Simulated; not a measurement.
# NbZnIn in the AlB2 type: lattice stability ahead of a resistivity run

The plan: relax NbZnIn in the AlB2 type, check its phonons, and, if the lattice is stable, compute its Eliashberg function and ρ(T).

Main program and level: unnamed code; DFT PBE, scalar-relativistic, plane waves, PAW.

The structure was built from a prototype and need not be the compound's stable phase.

### Step 1. The structure

Symmetry: P-6m2, No. 187, hexagonal system. Conventional cell: a = 4.023 Å, b = 4.023 Å, c = 4.224 Å, α = 90.00°, β = 90.00°, γ = 120.00°. Nb has 6 In at 3.14 Å and 6 Zn at 3.14 Å nearest. Nearest to In lie 3 Zn at 2.32 Å and 6 Nb at 3.14 Å. Zn has 3 In at 2.32 Å and 6 Nb at 3.14 Å nearest. Farther neighbours are not listed.

### Step 2. Relaxing cell and atoms

The structure is brought to rest under this functional.

The input, input.yaml:

```yaml
crystal:
  lattice:
    - [4.02273, 0.0, 0.0]
    - [-2.01136, 3.48378, 0.0]
    - [0.0, 0.0, 4.22386]
  atoms:
    - { symbol: Nb, position: [0.0, 0.0, 0.0] }
    - { symbol: In, position: [0.33333333, 0.66666667, 0.5] }
    - { symbol: Zn, position: [0.66666667, 0.33333333, 0.5] }
kpoints:
  mp_grid: { grid: [9, 9, 8] }
hamiltonian:
  xc: pbe
scf:
  occupations: { method: gaussian, width: 0.1 }
output:
  forces: true
  stress: true
  eigenvalues: true
relax:
  adjacent_minimum: "off"
  f_tol: 0.005
  max_steps: 80
  cell: { stress_tol: 0.05 }
```

Launch:

```bash
dft run input.yaml --threads 4 --pin off --max-ram 10240MiB --backend cpu --events-out ev --progress --plain --runs-dir out
```

Numbers of over 12 decimals in the logs are rounded to 6 here.

The log of the run:

```text
Engine: dft, aarch64-unknown-linux-gnu
Pseudopotentials: kind: paw
Pseudopotential: Nb, paw, valence charge 13, recommended cutoff 420 eV (normal), Nb.paw
Pseudopotential: In, paw, valence charge 13, recommended cutoff 420 eV (normal), In.paw
Pseudopotential: Zn, paw, valence charge 12, recommended cutoff 420 eV (normal), Zn.paw
Functional definition: PBE
  parameter kappa = 0.804
  parameter beta = 0.066725
  exchange = pbe_x(kappa = kappa, mu = beta*pi^2/3)
  correlation = pbe_c(beta = beta)
Crystal: 3 atoms, lattice volume = 59.194 Å³
Basis set: ecut = 420 eV, 1167 PW (Γ), exchange–correlation on 54×54×60 points (8 copies of the dense FFT grid, shifted against one another)
Bands: 23, of which v1, the nominal top of the filled ones, is band 19 counted from 1 (18 counted from 0)
Symmetry: 12 space group operations
Space group: P-6m2 (ITA 187), of the structure as read, at distance tolerance 3.9e-5 Å
k-points: 60 of 648 (time reversal used)
Non-local potential: Nb, projectors of the file, l = 0: 3, l = 1: 2, l = 2: 2, l = 3: 1
Non-local potential: In, projectors of the file, l = 0: 2, l = 1: 2, l = 2: 2, l = 3: 2
Non-local potential: Zn, projectors of the file, l = 0: 2, l = 1: 2, l = 2: 3, l = 3: 1
PAW form: soft (Blöchl's): semilocal exchange-correlation on the pseudo side does not see the compensation charge
PAW one-centre angular grid: Nb, 590 points (default); XC on 64 Gauss nodes
PAW one-centre angular grid: In, 590 points (default); XC on 64 Gauss nodes
PAW one-centre angular grid: Zn, 590 points (default); XC on 64 Gauss nodes
Initial density: superposition of atomic densities (neutral atoms: chi_scale 0, normalization atom), corrected by the library's trained network
Initial wavefunctions: pseudopotential atomic-orbital guess
Functional: x = pbe(κ = 0.804, μ = 0.219515), c = pbe(β = 0.066725)
SCF iter   1: F=—  HF=-13467.098660 eV  |F-HF|=—  |Δ(HF+E_count)|=         —  Δρ=3.94e-3  dr2=2.16e-2  ethr=1.77e-3  ⟨swp⟩=5.9  Hψ=6569  notcnv=0
preconditioner: auto → Kerker (q_TF=auto, 2.534 Å⁻¹)  [metal: Δε(μ)=0.024 eV  Ē_g=10.266 eV  σ=0.100 eV  W_gap=0.14  n_scr=20 (ndim 8)  ℏωp=26.4 eV  f_vac=0.000  D(μ)=0.88/eV (n_scr^D=2)]
SCF iter   2: F=—  HF=-13467.094970 eV  |F-HF|=—  |Δ(HF+E_count)|=   3.69e-3  Δρ=1.65e-3  dr2=2.59e-3  ethr=5.68e-5  ⟨swp⟩=1.1  Hψ=1868  notcnv=0
SCF iter   3: F=—  HF=-13467.094540 eV  |F-HF|=—  |Δ(HF+E_count)|=   4.30e-4  Δρ=6.48e-4  dr2=4.17e-4  ethr=6.81e-6  ⟨swp⟩=2.0  Hψ=1926  notcnv=0
SCF iter   4: F=—  HF=-13467.094486 eV  |F-HF|=—  |Δ(HF+E_count)|=   5.44e-5  Δρ=5.87e-4  dr2=1.46e-4  ethr=1.10e-6  ⟨swp⟩=2.0  Hψ=1972  notcnv=0
SCF iter   5: F=—  HF=-13467.094414 eV  |F-HF|=—  |Δ(HF+E_count)|=   7.15e-5  Δρ=1.20e-4  dr2=1.88e-5  ethr=3.85e-7  ⟨swp⟩=2.0  Hψ=1931  notcnv=0
SCF iter   6: F=—  HF=-13467.094422 eV  |F-HF|=—  |Δ(HF+E_count)|=   7.47e-6  Δρ=4.42e-5  dr2=1.80e-6  ethr=4.94e-8  ⟨swp⟩=2.0  Hψ=1794  notcnv=0
SCF iter   7: F=-13467.094422 eV  HF=-13467.094422 eV  |F-HF|=2.47e-8  |Δ(HF+E_count)|=   2.40e-7  Δρ=1.01e-5  dr2=8.32e-8  ethr=2.63e-10  ⟨swp⟩=3.6  Hψ=5662  notcnv=0
SCF 1 converged in 7 iterations: F = -13467.094422 eV  dr2 = 8.32e-8
  greatest PAW one-centre occupation: 0.998 electrons in one spin orbital (limit 2), on the Nb atom at site 0 (counted from 0), in its partial waves of l = 0
relax step   1: F+E_penalty+E_count = -13467.09442153 eV  Δ(F+E_penalty+E_count) = +0.000e0 eV  max|allowed force component| = 1.483e-16 eV/Å  Δτ_max = 0.0000 Å  P = +2.988 GPa  Ω = 59.194 Å³  (7 SCF iters, dr2 threshold 1.00e-7 eV, accepted)
Crystal: 3 atoms, lattice volume = 58.891 Å³
Basis set: ecut = 420 eV, 1165 PW (Γ), exchange–correlation on 54×54×60 points (8 copies of the dense FFT grid, shifted against one another)
Initial density: handed on by an earlier stage of this run
Initial wavefunctions: those handed on with the density
iter 1 solved again at ethr=3.87e-5 eV; its pass at ethr=3.10e-3 eV (dr2=1.47e-2 eV) is discarded
SCF iter   1: F=—  HF=-13467.613289 eV  |F-HF|=—  |Δ(HF+E_count)|=         —  Δρ=4.13e-3  dr2=1.51e-2  ethr=3.87e-5  ⟨swp⟩=2.0  Hψ=9306  notcnv=0
preconditioner: auto → Kerker (q_TF=auto, 2.536 Å⁻¹)  [metal: Δε(μ)=0.022 eV  Ē_g=10.144 eV  σ=0.100 eV  W_gap=0.12  n_scr=20 (ndim 8)  ℏωp=26.5 eV  f_vac=0.000  D(μ)=0.95/eV (n_scr^D=2)]
SCF iter   2: F=—  HF=-13467.610619 eV  |F-HF|=—  |Δ(HF+E_count)|=   2.67e-3  Δρ=2.32e-3  dr2=4.64e-3  ethr=3.87e-5  ⟨swp⟩=2.0  Hψ=1462  notcnv=0
SCF iter   3: F=—  HF=-13467.609651 eV  |F-HF|=—  |Δ(HF+E_count)|=   9.68e-4  Δρ=1.12e-3  dr2=9.68e-4  ethr=1.22e-5  ⟨swp⟩=2.1  Hψ=2099  notcnv=0
SCF iter   4: F=—  HF=-13467.609380 eV  |F-HF|=—  |Δ(HF+E_count)|=   2.70e-4  Δρ=7.79e-4  dr2=2.94e-4  ethr=2.55e-6  ⟨swp⟩=3.2  Hψ=2506  notcnv=0
SCF iter   5: F=—  HF=-13467.609262 eV  |F-HF|=—  |Δ(HF+E_count)|=   1.19e-4  Δρ=1.86e-4  dr2=2.60e-5  ethr=7.74e-7  ⟨swp⟩=2.0  Hψ=1964  notcnv=0
SCF iter   6: F=—  HF=-13467.609255 eV  |F-HF|=—  |Δ(HF+E_count)|=   6.52e-6  Δρ=4.31e-5  dr2=1.39e-6  ethr=6.85e-8  ⟨swp⟩=2.1  Hψ=2195  notcnv=0
SCF iter   7: F=-13467.609255 eV  HF=-13467.609255 eV  |F-HF|=1.20e-7  |Δ(HF+E_count)|=   2.82e-9  Δρ=1.35e-5  dr2=1.24e-7  ethr=7.89e-10  ⟨swp⟩=7.3  Hψ=7442  notcnv=0
SCF 2 converged in 7 iterations: F = -13467.609255 eV  dr2 = 1.24e-7
relax step   2: F+E_penalty+E_count = -13467.60925530 eV  Δ(F+E_penalty+E_count) = -5.148e-1 eV  max|allowed force component| = 1.735e-16 eV/Å  Δτ_max = 0.0000 Å  P = +0.413 GPa  Ω = 58.891 Å³  energy of the carried Pulay correction = +6.803e-5 eV  (7 SCF iters, dr2 threshold 3.00e-7 eV, accepted)
Crystal: 3 atoms, lattice volume = 57.651 Å³
Basis set: ecut = 420 eV, 1147 PW (Γ), exchange–correlation on 54×54×60 points (8 copies of the dense FFT grid, shifted against one another)
iter 1 solved again at ethr=4.64e-5 eV; its pass at ethr=3.10e-3 eV (dr2=1.76e-2 eV) is discarded
SCF iter   1: F=—  HF=-13467.970269 eV  |F-HF|=—  |Δ(HF+E_count)|=         —  Δρ=4.12e-3  dr2=1.77e-2  ethr=4.64e-5  ⟨swp⟩=2.0  Hψ=10400  notcnv=0
preconditioner: auto → Kerker (q_TF=auto, 2.545 Å⁻¹)  [metal: Δε(μ)=0.043 eV  Ē_g=10.207 eV  σ=0.100 eV  W_gap=0.24  n_scr=20 (ndim 8)  ℏωp=26.8 eV  f_vac=0.000  D(μ)=1.03/eV (n_scr^D=8)]
SCF iter   2: F=—  HF=-13467.967183 eV  |F-HF|=—  |Δ(HF+E_count)|=   3.09e-3  Δρ=2.43e-3  dr2=5.68e-3  ethr=4.64e-5  ⟨swp⟩=2.0  Hψ=1799  notcnv=0
SCF iter   3: F=—  HF=-13467.966237 eV  |F-HF|=—  |Δ(HF+E_count)|=   9.46e-4  Δρ=1.65e-3  dr2=1.69e-3  ethr=1.49e-5  ⟨swp⟩=2.1  Hψ=2087  notcnv=0
[...]
[... from here on, the SCF cycles and remarks between the steps are left out ...]
relax step   4: F+E_penalty+E_count = -13468.23059260 eV  Δ(F+E_penalty+E_count) = -2.652e-1 eV  max|allowed force component| = 1.746e-16 eV/Å  Δτ_max = 0.0000 Å  P = +0.615 GPa  Ω = 56.367 Å³  energy of the carried Pulay correction = +1.044e-3 eV  (8 SCF iters, dr2 threshold 3.00e-7 eV, accepted)
relax step   5: F+E_penalty+E_count = -13468.43119811 eV  Δ(F+E_penalty+E_count) = -2.006e-1 eV  max|allowed force component| = 1.126e-16 eV/Å  Δτ_max = 0.0000 Å  P = +1.209 GPa  Ω = 55.226 Å³  energy of the carried Pulay correction = +1.495e-3 eV  (8 SCF iters, dr2 threshold 3.00e-7 eV, accepted)
relax step   6: F+E_penalty+E_count = -13468.61029693 eV  Δ(F+E_penalty+E_count) = -1.791e-1 eV  max|allowed force component| = 1.766e-16 eV/Å  Δτ_max = 0.0000 Å  P = +1.256 GPa  Ω = 54.489 Å³  energy of the carried Pulay correction = +1.769e-3 eV  (7 SCF iters, dr2 threshold 3.00e-7 eV, accepted)
relax step   7: F+E_penalty+E_count = -13468.71055535 eV  Δ(F+E_penalty+E_count) = -1.003e-1 eV  max|allowed force component| = 9.560e-17 eV/Å  Δτ_max = 0.0000 Å  P = +1.939 GPa  Ω = 53.732 Å³  energy of the carried Pulay correction = +2.056e-3 eV  (6 SCF iters, dr2 threshold 3.00e-7 eV, accepted)
relax step   8: F+E_penalty+E_count = -13468.71521641 eV  Δ(F+E_penalty+E_count) = -4.661e-3 eV  max|allowed force component| = 7.556e-17 eV/Å  Δτ_max = 0.0000 Å  P = -0.019 GPa  Ω = 54.589 Å³  energy of the carried Pulay correction = +1.667e-3 eV  (6 SCF iters, dr2 threshold 3.00e-7 eV, accepted)
relax step   9: F+E_penalty+E_count = -13468.71528848 eV  Δ(F+E_penalty+E_count) = -7.207e-5 eV  max|allowed force component| = 6.168e-17 eV/Å  Δτ_max = 0.0000 Å  P = -0.002 GPa  Ω = 54.576 Å³  energy of the carried Pulay correction = +1.671e-3 eV  (6 SCF iters, dr2 threshold 1.12e-7 eV, accepted)
relax step  10: F+E_penalty+E_count = -13468.72631727 eV  Δ(F+E_penalty+E_count) = -1.103e-2 eV  max|allowed force component| = 6.708e-17 eV/Å  Δτ_max = 0.0000 Å  P = +0.333 GPa  Ω = 54.576 Å³  stress off target by 5.26e-1 GPa  SCF on the basis re-selected at this cell (its energy is not comparable with the rows above)  (7 SCF iters)
relax step  11: F+E_penalty+E_count = -13468.72668498 eV  Δ(F+E_penalty+E_count) = -3.677e-4 eV  max|allowed force component| = 1.218e-16 eV/Å  Δτ_max = 0.0000 Å  P = +0.025 GPa  Ω = 54.720 Å³  energy of the carried Pulay correction = -6.483e-5 eV  (6 SCF iters, dr2 threshold 3.00e-7 eV, accepted)
iter 1 solved again at ethr=1.82e-8 eV; its pass at ethr=3.10e-3 eV (dr2=6.92e-6 eV) is discarded
SCF iter   1: F=—  HF=-13468.726733 eV  |F-HF|=—  |Δ(HF+E_count)|=         —  Δρ=8.75e-5  dr2=8.97e-8  ethr=1.82e-8  ⟨swp⟩=3.1  Hψ=10188  notcnv=0
preconditioner: auto → none  [metal: Δε(μ)=0.024 eV  Ē_g=10.421 eV  σ=0.100 eV  W_gap=0.14  n_scr=8 (ndim 8)  ℏωp=27.5 eV  f_vac=0.000  D(μ)=3.19/eV (n_scr^D=32)]
SCF iter   2: F=—  HF=-13468.726745 eV  |F-HF|=—  |Δ(HF+E_count)|=   1.18e-5  Δρ=4.39e-5  dr2=2.57e-8  ethr=2.36e-10  ⟨swp⟩=2.0  Hψ=1760  notcnv=0
SCF iter   3: F=—  HF=-13468.726748 eV  |F-HF|=—  |Δ(HF+E_count)|=   3.23e-6  Δρ=6.25e-6  dr2=7.80e-9  ethr=6.78e-11  ⟨swp⟩=2.0  Hψ=1747  notcnv=0
iter 4 did not close the SCF: its close was put off for the readings that it lacked (scf_convergence_deferred on its scf_iter line)
SCF iter   4: F=-13468.726748 eV  HF=-13468.726748 eV  |F-HF|=5.64e-10  |Δ(HF+E_count)|=   2.41e-8  Δρ=5.97e-7  dr2=1.51e-11  ethr=2.05e-11  ⟨swp⟩=2.0  Hψ=1895  notcnv=0
iter 5 did not close the SCF: its close was put off for the readings that it lacked (scf_convergence_deferred on its scf_iter line)
SCF iter   5: F=-13468.726748 eV  HF=-13468.726748 eV  |F-HF|=2.73e-11  |Δ(HF+E_count)|=  5.51e-10  Δρ=1.46e-7  dr2=1.43e-12  ethr=1.00e-12  ⟨swp⟩=1.0  Hψ=1380  notcnv=0
iter 6 did not close the SCF: its close was put off for the readings that it lacked (scf_convergence_deferred on its scf_iter line)
SCF iter   6: F=-13468.726748 eV  HF=-13468.726748 eV  |F-HF|=1.82e-12  |Δ(HF+E_count)|=  2.91e-11  Δρ=1.34e-8  dr2=4.52e-14  ethr=1.00e-12  ⟨swp⟩=1.0  Hψ=1380  notcnv=0
iter 7 did not close the SCF: its close was put off for the readings that it lacked (scf_convergence_deferred on its scf_iter line)
SCF iter   7: F=-13468.726748 eV  HF=-13468.726748 eV  |F-HF|=1.09e-11  |Δ(HF+E_count)|=  5.46e-12  Δρ=3.09e-9  dr2=3.59e-15  ethr=1.00e-12  ⟨swp⟩=1.0  Hψ=1380  notcnv=0
SCF iter   8: F=-13468.726748 eV  HF=-13468.726748 eV  |F-HF|=3.64e-12  |Δ(HF+E_count)|=  3.64e-12  Δρ=7.09e-10  dr2=1.04e-16  ethr=1.00e-12  ⟨swp⟩=2.6  Hψ=4213  notcnv=0
SCF 12 converged in 8 iterations: F = -13468.726748 eV  dr2 = 1.04e-16
relax step  12: F+E_penalty+E_count = -13468.72674798 eV  Δ(F+E_penalty+E_count) = -6.300e-5 eV  max|allowed force component| = 1.311e-16 eV/Å  Δτ_max = 0.0000 Å  P = +0.025 GPa  Ω = 54.720 Å³  stress off target by 4.61e-2 GPa  SCF on the basis re-selected at this cell (its energy is not comparable with the rows above)  (8 SCF iters)
basis re-selected at this cell: Δ(F+E_penalty+E_count) = -6.300e-5 eV, ΔP = -0.000 GPa vs the last step (what re-selecting the basis moved, of the pressure what is left beyond the Pulay correction that the steps carried, after the strain that the cell walked since its last selection, with what the two solves' SCF thresholds leave and, on support functions, any second-order correction that the steps lacked; it is no m [...]
SCF converged after 8 iterations
Free energy (F): -13468.726748 eV
Harris-Foulkes:  -13468.726748 eV  (|F-HF|=3.64e-12)
Internal energy: -13468.710781 eV  (E = F + TS)
E sigma→0 (E₀):  -13468.718764 eV
Entropy (-TS):   -0.015967 eV (-5.322 meV/atom)
Fermi energy:    14.192566 eV
--- Per-component energies (eV) ---
  E_band       = -8.287384
  E_kinetic    = 768.111257
  E_local      = -3210.637834  (includes V_loc(G=0)·N_el)
  E_nonlocal   = 1097.264430
  E_hartree    = 1252.102601
  E_xc         = -528.592514
  E_vxc        = -365.130367  (∫ρ·V_xc dr)
  E_paw        = -9052.921045  (= ΣΔE_a)
  E_vpaw       = -802.099755  (= ΣTr[D̂ρ^β])
  E_aug_tail   = -0.000316  (compensation charges beyond the density's cutoff)
  E_ewald      = -3794.037359
  E_smearing   = -0.015967  (= −TS)
  E_closure    = -0.000000  (closes the sum)
  Σ components = -13468.726748   (vs F -13468.726748, Δ=0.00e0)
--- Forces (eV/Å), atoms counted from 1 ---
  atom   1  Nb     0.00000000    -0.00000000     0.00000000
  atom   2  In     0.00000000    -0.00000000     0.00000000
  atom   3  Zn    -0.00000000     0.00000000     0.00000000
  max |Σ_I F_I| component: 6.94e-17 eV/Å
--- Stress (GPa, compression-positive) ---
        0.046052      -0.000000       0.000000
       -0.000000       0.046052       0.000000
        0.000000       0.000000      -0.017055
  P = ⅓ Tr σ = 0.0250 GPa (0.250 kbar)
--- Band table (eV; the first three rows and the last of 60) ---
  k-point 0: bands = [... 15 lower, 11.4529, 11.4529, 12.3778, 14.3841, 16.1959, 16.1959, 16.8562, 16.8562]
  k-point 1: bands = [... 15 lower, 11.7351, 11.7351, 12.7585, 14.5840, 15.0343, 15.0343, 18.1481, 18.1481]
  k-point 2: bands = [... 15 lower, 12.5166, 12.5166, 13.1419, 13.8697, 13.8697, 15.2092, 16.8504, 18.6142]
  k-point 59: bands = [... 15 lower, 9.9548, 11.6549, 12.5754, 13.2330, 15.1756, 16.1755, 16.2398, 16.4847]
--- Relaxed structure (10 steps of the walk, 10 accepted, 2 SCFs on fresh bases) ---
  F+E_penalty+E_count = -13468.72674798 eV   max|allowed force component| = 1.311e-16 eV/Å   (the final SCF, on the basis selected at the relaxed cell)
  cell:  # Å, volume = 54.7199 Å³
    - [4.580834, -3.2872554330557007e-6, 0.0]
    - [-2.290414, 3.967120, 0.0]
    - [0.0, 0.0, 3.011100]
  atoms:
    - { symbol: Nb, position: [0, 0, 0.0] }
    - { symbol: In, position: [0.333333, 0.666667, 0.5] }
    - { symbol: Zn, position: [0.666667, 0.333333, 0.5] }
```

Wall time 28 s (4 threads of Arm Neoverse V2, shared host); peak memory 0.47 GiB.

The steps of the relaxation:

```
step  energy less that of the first step (eV)  largest force component (eV/Å)  pressure (GPa)  volume (Å³)
   1                                   0.0000                          0.0000            2.99        59.19
   2                                  -0.5148                          0.0000            0.41        58.89
   3                                  -0.8710                          0.0000            0.26        57.65
   4                                  -1.1362                          0.0000            0.62        56.37
   5                                  -1.3368                          0.0000            1.21        55.23
   6                                  -1.5159                          0.0000            1.26        54.49
   7                                  -1.6161                          0.0000            1.94        53.73
   8                                  -1.6208                          0.0000           -0.02        54.59
   9                                  -1.6209                          0.0000            0.00        54.58
 10*                                  -1.6319                          0.0000            0.33        54.58
  11                                  -1.6323                          0.0000            0.03        54.72
 12*                                  -1.6323                          0.0000            0.03        54.72
```

Relaxation steps marked * repeat the geometry before them on a plane-wave basis chosen anew for their cell, so energy and pressure can jump there.

The run keeps the 12 symmetry operations that it works with, so distortions that break them were not tested.

```csv
cell as run,before,after,change
a (Å),4.023,4.581,+13.9 %
b (Å),4.023,4.581,+13.9 %
c (Å),4.224,3.011,-28.7 %
volume (Å³/atom),19.73,18.24,-7.6 %
```

The relaxed structure:

```xyz
3
Lattice="4.5808 0.0000 0.0000 -2.2904 3.9671 0.0000 0.0000 0.0000 3.0111" Properties=species:S:1:pos:R:3 pbc="T T T"
Nb    0.0000    0.0000    0.0000
In    0.0000    2.6447    1.5056
Zn    2.2904    1.3224    1.5056
```

Numbers from this step:

```
pressure          : 0.02502 GPa
volume per atom   : 18.24 Å³
metallic on mesh  : yes
gap on the k-mesh : 0 eV
```

The largest force is now zero by symmetry and the largest stress component 0.046 GPa.

### Step 3. Relaxing tightly for phonons

No force is left; the cell is relaxed once more with another smearing and tight thresholds.

The input, input.yaml:

```yaml
crystal:
  lattice:
    - [4.5808340826, -3.2873e-06, 0.0]
    - [-2.2904141944, 3.9671203297, 0.0]
    - [0.0, 0.0, 3.011100151]
  atoms:
    - { symbol: Nb, position: [0.0, 0.0, 0.0] }
    - { symbol: In, position: [0.3333333333, 0.6666666667, 0.5] }
    - { symbol: Zn, position: [0.6666666667, 0.3333333333, 0.5] }
kpoints:
  mp_grid: { grid: [6, 6, 10] }
hamiltonian:
  xc: pbe
scf:
  occupations: { method: methfessel_paxton, width: 0.2 }
output:
  forces: true
  stress: true
  eigenvalues: true
relax:
  adjacent_minimum: "off"
  f_tol: 0.001
  max_steps: 60
  cell: { stress_tol: 0.01 }
```

The log of the run:

```text
[the first part of the log is left out]
  E_vxc        = -365.113143  (∫ρ·V_xc dr)
  E_paw        = -9052.911444  (= ΣΔE_a)
  E_vpaw       = -802.081742  (= ΣTr[D̂ρ^β])
  E_aug_tail   = -0.000308  (compensation charges beyond the density's cutoff)
  E_ewald      = -3793.060286
  E_smearing   = -0.004197  (= −TS)
  E_closure    = -0.000000  (closes the sum)
  Σ components = -13468.713506   (vs F -13468.713506, Δ=0.00e0)
[...]
--- Stress (GPa, compression-positive) ---
        0.003412      -0.000000      -0.000000
       -0.000000       0.003412      -0.000000
       -0.000000      -0.000000      -0.001392
  P = ⅓ Tr σ = 0.0018 GPa (0.018 kbar)
--- Band table (eV; the first three rows and the last of 42) ---
[...]
--- Relaxed structure (4 steps of the walk, 4 accepted, 1 SCFs on fresh bases) ---
[...]
cell:  # Å, volume = 54.7467 Å³
    - [4.576764, -3.28438758606459e-6, 1.1717132943149413e-19]
    - [-2.288379, 3.963595, 0]
    - [0, 0, 3.017938]
  atoms:
    - { symbol: Nb, position: [0, 0, 0] }
    - { symbol: In, position: [0.333333, 0.666667, 0.500000] }
    - { symbol: Zn, position: [0.666667, 0.333333, 0.500000] }
```

It took 6.7 s on 4 threads; peak memory 0.45 GiB; 25 s of CPU time.

The steps of the relaxation:

```
step  energy less that of the first step (eV)  largest force component (eV/Å)  pressure (GPa)  volume (Å³)
   1                                   0.0000                          0.0000            0.06        54.72
   2                                   0.0000                          0.0000           -0.22        54.85
   3                                  -0.0002                          0.0000            0.04        54.73
   4                                  -0.0001                          0.0000            0.00        54.75
   5                                  -0.0002                          0.0000            0.00        54.75
```

The log counts 1 steps on a newly chosen plane-wave basis, not all of them marked here; energy and pressure can jump at such steps.

```csv
"conventional cell, symmetrised",before,after,change
a (Å),4.581,4.577,-0.1 %
b (Å),4.581,4.577,-0.1 %
c (Å),3.011,3.018,+0.2 %
volume (Å³/atom),18.24,18.25,+0.0 %
```

The relaxed structure:

```
Nb In Zn
1.0
     4.57676    0.00000    0.00000
    -2.28838    3.96360    0.00000
     0.00000    0.00000    3.01794
Nb In Zn
1 1 1
Direct
  0.00000 0.00000 0.00000
  0.33333 0.66667 0.50000
  0.66667 0.33333 0.50000
```

Numbers from this step:

```
pressure        : 0.001811 GPa
volume per atom : 18.25 Å³
```

The largest force is now zero by symmetry and the largest stress component 0.0034 GPa, small enough for phonons.

[end of part 1 of 3]

[Logs are printed without paths, hosts, clocks, repeated set-up lines and the standing remarks that a program may print on its own settings, such as how far it seeks lower states.]

[Hosts, paths, dates, database ids (printed as entryN), source tags and the programs' standing remarks are cut or masked in the printed files.]
